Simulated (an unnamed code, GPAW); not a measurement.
# Te/Mo(110): simulated STM images, part 2 of 3

Aim: Tersoff-Hamann images of Te/Mo(110) at several biases.

GPAW 26.7.0 and the unnamed code; unnamed-code plane waves; slab in vacuum with a dipole correction, relaxation; PAW set soft_1 (the session's first sound run).

So far, upper work function (eV): step 2 (relaxation) 3.89.

## (3) The slab's potential (continued)

Tip height over the top atom over a1 and a2. Sample bias 1.5 V, constant current at the mean current 4.0 Å over the top atom.

Values in Å, 12 rows by 16 columns, each cell a mean:
```
3.995 3.999 4.003 4.006 4.007 4.007 3.998 3.990 3.989 3.988 3.991 3.994 3.997 3.999 3.996 3.993
4.001 4.004 4.009 4.013 4.016 4.015 4.010 4.001 3.994 3.990 3.988 3.989 3.991 3.992 3.997 3.998
4.004 4.008 4.014 4.018 4.019 4.018 4.013 4.006 4.000 3.994 3.990 3.988 3.988 3.990 3.994 3.998
4.002 4.009 4.015 4.018 4.017 4.015 4.009 4.005 4.002 3.997 3.992 3.990 3.988 3.987 3.990 3.994
3.992 3.999 4.009 4.012 4.011 4.008 4.004 4.000 3.996 3.996 3.997 3.994 3.993 3.990 3.988 3.989
3.989 3.990 3.997 4.003 4.004 4.004 3.999 3.994 3.992 3.994 3.999 4.001 3.999 3.996 3.991 3.989
3.989 3.988 3.991 3.995 3.997 3.999 3.996 3.993 3.994 3.998 4.003 4.006 4.008 4.006 3.998 3.990
3.993 3.990 3.988 3.989 3.991 3.992 3.997 3.998 4.001 4.004 4.009 4.013 4.015 4.014 4.010 4.002
4.000 3.994 3.990 3.987 3.988 3.990 3.993 3.999 4.004 4.008 4.014 4.017 4.019 4.018 4.013 4.006
4.001 3.997 3.992 3.990 3.988 3.987 3.991 3.995 4.001 4.009 4.015 4.018 4.018 4.014 4.009 4.005
3.996 3.996 3.997 3.994 3.993 3.990 3.988 3.990 3.992 3.999 4.009 4.013 4.012 4.008 4.004 4.000
3.992 3.993 3.998 4.001 3.999 3.996 3.990 3.989 3.989 3.990 3.997 4.004 4.005 4.004 3.999 3.995
```
Columns: a1 from 0 to 0.963; rows upwards: a2 from 0 to 0.963.

Local density of states summed over the bias window over a1 and a2. Sample bias 1.5 V, constant height 4.0 Å over the top atom.

Values in units of 1e-5 arbitrary, 12 rows by 16 columns, each cell a mean:
```
3.3 3.3 3.3 3.4 3.4 3.4 3.3 3.3 3.3 3.3 3.3 3.3 3.3 3.3 3.3 3.3
3.3 3.4 3.4 3.4 3.4 3.4 3.4 3.3 3.3 3.3 3.3 3.3 3.3 3.3 3.3 3.3
3.4 3.4 3.4 3.5 3.5 3.5 3.4 3.4 3.3 3.3 3.3 3.3 3.3 3.3 3.3 3.3
3.3 3.4 3.4 3.5 3.5 3.4 3.4 3.4 3.3 3.3 3.3 3.3 3.3 3.3 3.3 3.3
3.3 3.3 3.4 3.4 3.4 3.4 3.4 3.3 3.3 3.3 3.3 3.3 3.3 3.3 3.3 3.3
3.3 3.3 3.3 3.4 3.4 3.4 3.3 3.3 3.3 3.3 3.3 3.3 3.3 3.3 3.3 3.3
3.3 3.3 3.3 3.3 3.3 3.3 3.3 3.3 3.3 3.3 3.3 3.4 3.4 3.4 3.3 3.3
3.3 3.3 3.3 3.3 3.3 3.3 3.3 3.3 3.3 3.4 3.4 3.4 3.4 3.4 3.4 3.3
3.3 3.3 3.3 3.3 3.3 3.3 3.3 3.3 3.4 3.4 3.4 3.5 3.5 3.5 3.4 3.4
3.3 3.3 3.3 3.3 3.3 3.3 3.3 3.3 3.3 3.4 3.4 3.5 3.5 3.4 3.4 3.4
3.3 3.3 3.3 3.3 3.3 3.3 3.3 3.3 3.3 3.3 3.4 3.4 3.4 3.4 3.4 3.3
3.3 3.3 3.3 3.3 3.3 3.3 3.3 3.3 3.3 3.3 3.3 3.4 3.4 3.4 3.3 3.3
```
Columns: a1 from 0 to 0.963; rows upwards: a2 from 0 to 0.963.

Force by atom:

```
atom  x (eV/Å)  y (eV/Å)  z (eV/Å)   size
 Mo1     0.000     0.000     0.407  0.407
 Mo2     0.000     0.000    -0.750  0.750
 Mo3     0.000     0.000    -0.001  0.001
 Mo4     0.000     0.000     0.027  0.027
 Mo5     0.000     0.000     0.665  0.665
 Mo6     0.000     0.000    -0.305  0.305
 Mo7     0.000     0.000     0.010  0.010
 Mo8     0.000     0.000     0.028  0.028
 Mo9     0.000     0.000     0.665  0.665
Mo10     0.000     0.000    -0.305  0.305
Mo11     0.000     0.000     0.010  0.010
Mo12     0.000     0.000     0.028  0.028
Mo13     0.000     0.000     0.408  0.408
Mo14     0.000     0.000    -0.750  0.750
Mo15     0.000     0.000    -0.001  0.001
Mo16     0.000     0.000     0.027  0.027
Te17     0.000     0.000    -0.081  0.081
Te18     0.000     0.000    -0.081  0.081
```

The potential is flat to 1.8e-4 eV/Å where it is read, so the vacuum is wide enough. The geometry is the other program's minimum; here the largest force on a free atom is 0.081 eV/Å.

## (4) A second plane-wave code

A second program with its own datasets checks the number independently.

This step: unnamed-code plane waves; slab in vacuum with a dipole correction; PAW set soft_1 (unnamed code).

The input, input.yaml:

```yaml
crystal:
  lattice:
    - [4.4547727215, -3.15, 0.0]
    - [4.4547727215, 3.15, 0.0]
    - [0.0, 0.0, 25.3479186363]
  atoms:
    - { symbol: Mo, position: [0.0, 0.0, 0.315607767] }
    - { symbol: Mo, position: [0.25, 0.25, 0.4034803215] }
    - { symbol: Mo, position: [-9.1677e-06, -9.1677e-06, 0.4899739664] }
    - { symbol: Mo, position: [0.2499588342, 0.2499588342, 0.5821171603] }
    - { symbol: Mo, position: [0.0, 0.5, 0.315607767] }
    - { symbol: Mo, position: [0.25, 0.75, 0.4034803215] }
    - { symbol: Mo, position: [2.85905e-05, 0.5000285905, 0.4936690392] }
    - { symbol: Mo, position: [0.2499436263, 0.7499436263, 0.5761696566] }
    - { symbol: Mo, position: [0.5, 0.0, 0.315607767] }
    - { symbol: Mo, position: [0.75, 0.25, 0.4034803215] }
    - { symbol: Mo, position: [0.5000285905, 2.85905e-05, 0.4936690392] }
    - { symbol: Mo, position: [0.7499436263, 0.2499436263, 0.5761696566] }
    - { symbol: Mo, position: [0.5, 0.5, 0.315607767] }
    - { symbol: Mo, position: [0.75, 0.75, 0.4034803215] }
    - { symbol: Mo, position: [0.4999908323, 0.4999908323, 0.4899739664] }
    - { symbol: Mo, position: [0.7499588342, 0.7499588342, 0.5821171603] }
    - { symbol: Te, position: [0.500034527, 0.500034527, 0.6636929281] }
    - { symbol: Te, position: [1.000034527, 1.000034527, 0.6636929281] }
kpoints:
  mp_grid: { grid: [6, 6, 1] }
hamiltonian:
  xc: pbe
  pseudopotentials: { kind: paw, paw: { folder: soft_1 } }
scf:
  occupations: { method: fermi_dirac, width: 0.1 }
efield:
  axis: 3
  dipole_correction: true
  ramp_width: 0.05
output:
  forces: true
  write_potential: true
  write_density: true
  volumetric_format: npy
  elf: true
```

Command:

```sh
dft run input.yaml --threads 4 --pin off --max-ram 8192MiB --backend cpu --events-out ev --progress --plain --runs-dir out
```

Run time: 84 s. Hardware: 4 threads of Arm Neoverse V1, shared host; peak memory 2.7 GiB.

This step gave:

```yaml
upper_work_function: 3.891 eV
lower_work_function: 4.630 eV
dipole_along_the_normal: 0.1146 e·Å
dipole_field: 0.02914 V/Å
vacuum_level_above: 9.867 eV
```

Electrostatic potential energy of an electron (with the applied field's), less the Fermi level, planar mean against z:

```
z (Å)  electrostatic potential energy of an electron (with the applied field's), less the Fermi level, planar mean (eV)
  0.0                                                                                                              4.41
  0.5                                                                                                              4.63
  1.0                                                                                                              4.63
  1.5                                                                                                              4.63
  2.0                                                                                                              4.63
  2.5                                                                                                              4.63
  3.0                                                                                                              4.63
  3.5                                                                                                              4.63
  4.0                                                                                                              4.62
  4.5                                                                                                              4.61
  5.0                                                                                                              4.58
  5.5                                                                                                              4.46
  6.0                                                                                                              4.06
  6.5                                                                                                              2.79
  7.0                                                                                                             -1.37
  7.5                                                                                                             -14.1
  8.0                                                                                                             -22.5
  8.5                                                                                                             -14.1
  9.0                                                                                                             -2.64
  9.5                                                                                                             -7.82
 10.0                                                                                                             -21.0
 10.5                                                                                                             -20.0
 11.0                                                                                                             -6.65
 11.5                                                                                                             -3.24
 12.0                                                                                                             -15.3
 12.5                                                                                                             -22.7
 13.0                                                                                                             -13.4
 13.5                                                                                                             -2.74
 14.0                                                                                                             -9.09
 14.5                                                                                                             -21.4
 15.0                                                                                                             -19.0
 15.5                                                                                                             -6.07
 16.0                                                                                                             -3.16
 16.5                                                                                                             -5.17
 17.0                                                                                                             -4.67
 17.5                                                                                                             -3.21
 18.0                                                                                                              2.04
 18.5                                                                                                              3.44
 19.0                                                                                                              3.78
 19.5                                                                                                              3.86
 20.0                                                                                                              3.88
 20.5                                                                                                              3.89
 21.0                                                                                                              3.89
 21.5                                                                                                              3.89
 22.0                                                                                                              3.89
 22.5                                                                                                              3.89
 23.0                                                                                                              3.89
 23.5                                                                                                              3.89
 24.0                                                                                                              3.89
 24.5                                                                                                              3.92
 25.0                                                                                                              4.21
```

Table of valence density, planar mean by z:

```
z (Å)  valence density, planar mean (e/Å³)
  4.0                               1.5e-4
  4.5                               5.0e-4
  5.0                              0.00167
  5.5                              0.00540
  6.0                               0.0175
  6.5                               0.0539
  7.0                                0.190
  7.5                                0.917
  8.0                                 1.62
  8.5                                0.935
  9.0                                0.339
  9.5                                0.540
 10.0                                 1.46
 10.5                                 1.38
 11.0                                0.479
 11.5                                0.349
 12.0                                 1.00
 12.5                                 1.60
 13.0                                0.871
 13.5                                0.341
 14.0                                0.621
 14.5                                 1.51
 15.0                                 1.29
 15.5                                0.408
 16.0                                0.272
 16.5                                0.751
 17.0                                0.948
 17.5                                0.260
 18.0                               0.0763
 18.5                               0.0202
 19.0                              0.00481
 19.5                              0.00118
 20.0                               2.8e-4
 20.5                               7.2e-5
```

Force by atom:

```
atom  x (eV/Å)  y (eV/Å)  z (eV/Å)   size
 Mo1     0.000     0.000     0.401  0.401
 Mo2     0.000     0.000    -0.763  0.763
 Mo3     0.002     0.000     0.001  0.002
 Mo4     0.001     0.000    -0.002  0.002
 Mo5     0.000     0.000     0.661  0.661
 Mo6     0.001     0.000    -0.300  0.300
 Mo7    -0.006     0.000     0.000  0.006
 Mo8     0.003     0.000     0.001  0.003
 Mo9     0.000     0.000     0.661  0.661
Mo10     0.001     0.000    -0.300  0.300
Mo11    -0.006     0.000     0.000  0.006
Mo12     0.003     0.000     0.001  0.003
Mo13     0.000     0.000     0.401  0.401
Mo14     0.000     0.000    -0.763  0.763
Mo15     0.002     0.000     0.001  0.002
Mo16     0.001     0.000    -0.002  0.002
Te17     0.000     0.000    -0.001  0.001
Te18     0.000     0.000    -0.001  0.001
```

Electrostatic potential energy in the ca plane at fractional y = 0.000, with atoms of Mo and Te within 0.2 Å of it. With pseudopotentials it is smooth inside the atoms' cores, unlike the true potential.

Ten even steps from '0' (-62 eV) to '9' (10 eV), each cell a mean:
```
00279999997200269999996589658999999999999999
23589999998533589999998555579999999999999999
77899988999877899998999877799999999999999999
88999988999988999998999999999999999999999999
77899988999877789999999999999999999999999999
23589999998632479999999999999999999999999999
00279999997300158999999999999999999999999999
00269999997200048999999999999999999999999999
01479999998410268999999999999999999999999999
55789999999755689999999999999999999999999999
88999988999988899998999999999999999999999999
88999988999888899998999988899999999999999999
55789999998755689999998755689999999999999999
01479999997310379999997567569999999999999999
00269999996100158999996599758999999999999999
```
Columns run along c (16.0 Å, from fractional 0.31 to 0.94 of the cell; values clipped at the 3rd and 97th percentile), rows up along a (5.5 Å). Atoms in or near the plane, at fractional coordinates: Mo at (0.32, 0.00), Mo at (0.49, 0.00), Mo at (0.32, 0.50), Mo at (0.49, 0.50), Te at (0.66, 0.00).

(Continued in part 3 of 3.)

[Logs are printed without paths, hosts, clocks, repeated set-up lines and the standing remarks that a program may print on its own settings, such as how far it seeks lower states.]

[Hosts, paths, dates, database ids (printed as entryN), source tags and the programs' standing remarks are cut or masked in the printed files.]
